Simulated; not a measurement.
# Os-Ir-Ir-Os stack of (111) layers: electron–phonon coupling and resistivity, part 2 of 2

Wanted: the electron–phonon coupling λ, α²F(ω) and the phonon-limited resistivity of Os-Ir-Ir-Os stack of (111) layers, on meshes from cheap to dear.

DFT PBEsol, scalar-relativistic, plane waves, PAW; PAW set soft_1.

So far, coupling constant λ: step 7 (resistivity: q 3×3×1, k 9×9×1, scattering 18×18×1) 0.523; step 8 (scattering mesh 24×24×1) 0.494; step 9 (k-mesh 12×12×1, scattering mesh 24×24×1) 0.492. Also resistivity at 300 K (μΩ cm): step 7 33.4; step 8 32.8; step 9 32.9.

## (10) Cost and result by level

Times are for 4 threads of Arm Neoverse V1, shared host. The series side by side:

```
no.                                     run  sheet resistance 300K (Ω/square, mean in the plane)  coupling constant λ  log mean phonon energy ħω_log (meV)    time  memory (GiB)
  1    q 3×3×1, k 9×9×1, scattering 18×18×1                                                90.08               0.5232                                16.89  11 min           2.8
  2    q 3×3×1, k 9×9×1, scattering 24×24×1                                                88.38                0.494                                16.89  11 min           2.8
  3  q 3×3×1, k 12×12×1, scattering 24×24×1                                                88.65               0.4925                                16.85  17 min           3.0
```

The runs together, line α²F. Eliashberg function α²F, α²F against phonon energy; read off at these points:

```
phonon energy (meV)  q 3×3×1, k 9×9×1, scattering 18×18×1  q 3×3×1, k 9×9×1, scattering 24×24×1  q 3×3×1, k 12×12×1, scattering 24×24×1
               1.00                                4.0e-5                                4.0e-5                                  3.9e-5
               1.50                                1.0e-4                                1.8e-4                                  1.8e-4
               2.00                                3.3e-4                                3.3e-4                                  3.3e-4
               2.50                                5.7e-4                                6.5e-4                                  6.4e-4
               3.00                                8.4e-4                                9.4e-4                                  9.1e-4
               3.50                               0.00143                               0.00127                                 0.00126
               4.00                               0.00182                               0.00171                                 0.00159
               4.50                               0.00231                               0.00201                                 0.00199
               5.00                               0.00270                               0.00250                                 0.00239
               5.50                               0.00334                               0.00289                                 0.00283
               6.00                               0.00387                               0.00319                                 0.00316
               6.50                               0.00511                               0.00449                                 0.00424
               7.00                               0.00737                               0.00605                                 0.00582
               7.50                               0.00782                               0.00700                                 0.00680
               8.00                               0.00904                               0.00749                                 0.00733
               8.50                                0.0108                               0.00868                                 0.00849
               9.00                                0.0133                                0.0104                                  0.0102
               9.50                                0.0153                                0.0127                                  0.0125
              10.00                                0.0178                                0.0154                                  0.0150
              10.50                                0.0218                                0.0189                                  0.0188
              11.00                                0.0276                                0.0229                                  0.0227
              11.50                                0.0336                                0.0294                                  0.0293
              12.00                                0.0548                                0.0435                                  0.0463
              12.50                                 0.290                                 0.309                                   0.308
              12.76                                 0.581                                 0.607                                   0.768
              13.00                                 0.540                                 0.574                                   0.489
              13.50                                 0.320                                 0.308                                   0.297
              14.00                                 0.224                                 0.208                                   0.211
              14.50                                 0.237                                 0.212                                   0.213
              15.00                                 0.241                                 0.218                                   0.240
              15.50                                 0.206                                 0.224                                   0.215
              16.00                                 0.240                                 0.209                                   0.213
              16.50                                 0.236                                 0.224                                   0.240
              17.00                                 0.324                                 0.329                                   0.345
              17.50                                 0.787                                 0.668                                   0.698
              17.66                                 0.841                                 0.783                                   0.670
              18.00                                 0.564                                 0.548                                   0.531
              18.50                                 0.441                                 0.385                                   0.479
              19.00                                 0.601                                 0.583                                   0.544
              19.09                                 0.633                                 0.602                                   0.567
              19.50                                 0.510                                 0.492                                   0.440
              20.00                                 0.516                                 0.449                                   0.481
              20.31                                 0.844                                 0.864                                   0.705
              20.50                                 0.615                                 0.590                                   0.644
              21.00                                 0.261                                 0.240                                   0.268
              21.50                                 0.163                                 0.149                                   0.145
              22.00                                 0.123                                 0.109                                  0.0971
              22.50                                 0.128                                 0.114                                  0.0437
              23.00                                 0.105                                0.0991                                   0.108
              23.50                                 0.197                                 0.181                                   0.163
              24.00                                 0.288                                 0.232                                   0.209
              24.19                                 0.327                                 0.316                                   0.285
              24.50                                 0.259                                 0.233                                   0.258
              25.00                                 0.264                                 0.227                                   0.215
              25.50                                 0.117                                 0.116                                   0.145
              26.00                                0.0744                                     -                                   0.101
```

## (11) Summary of results

```json
{
 "run": "PBEsol, q 3×3×1, k 12×12×1, scattering 24×24×1",
 "coupling constant λ": "0.492",
 "log mean phonon energy ħω_log": "16.9 meV",
 "states at the Fermi level": "1.87 states/eV/spin/cell",
 "sheet resistance at 300 K": "88.7 Ω per square",
 "change between its two finest scattering meshes": "λ 9 %",
 "time of that run": "17 min"
}
```

What this shows: On the last rung that gave a resistivity at the base settings (q 3×3×1, k 12×12×1, scattering 24×24×1), Os-Ir-Ir-Os stack of (111) layers has λ = 0.49 and a phonon-limited sheet resistance of 88.7 Ω per square at 300 K. Across the runs of step 10 the sheet resistance 300K runs from 88.38 Ω/square, mean in the plane (q 3×3×1, k 9×9×1, scattering 24×24×1) to 90.08 Ω/square, mean in the plane (q 3×3×1, k 9×9×1, scattering 18×18×1), while the wall time spans a factor of 1.6. The coupling is moderate (λ = 0.49), so phonons raise the electrons' mass at the Fermi surface by about 49 %. The coarsest meshes gave an imaginary mode at a wavevector that the finer q mesh does not hold, so the instability is unseen there and not shown to be gone. Values of ρ(T) under 50 K rest on the softest modes, mostly interpolated ones, and are the least sure of the table. The high-temperature form ρ = 2π k_B T λ_tr/(ħ ε₀ ω_p²) gives 37.1 μΩ cm along x at 300 K, against 32.9 from the Boltzmann equation. Ziman's lowest order at 300 K, 36.3, lies between: the step down to it comes mostly from the finite phonon energies, and the full solution lies lower still, since it lets the current shift to the states that scatter least. By their share in the modes' patterns, Os atoms take 56 % of λ. The three lowest branches give 33 % of λ. Only scattering by harmonic phonons counts; impurities, grain boundaries and thermal expansion are left out. The resistivity belongs to the whole cell, vacuum included; the sheet resistance is the quantity that does not depend on the vacuum. Spin–orbit coupling, left out here, matters for Ir and Os. The PAW files were made for PBE; under other functionals the run regenerates their frozen core. The c of the given cell is the typed one; the program laid its own vacuum and ran the layer in a cell 37.1 Å high. The structure was built by hand as an ordered model, and its stability against other phases was not tested.

[Logs are printed without paths, hosts, clocks, repeated set-up lines and the standing remarks that a program may print on its own settings, such as how far it seeks lower states.]

[Hosts, paths, dates, database ids (printed as entryN), source tags and the programs' standing remarks are cut or masked in the printed files.]
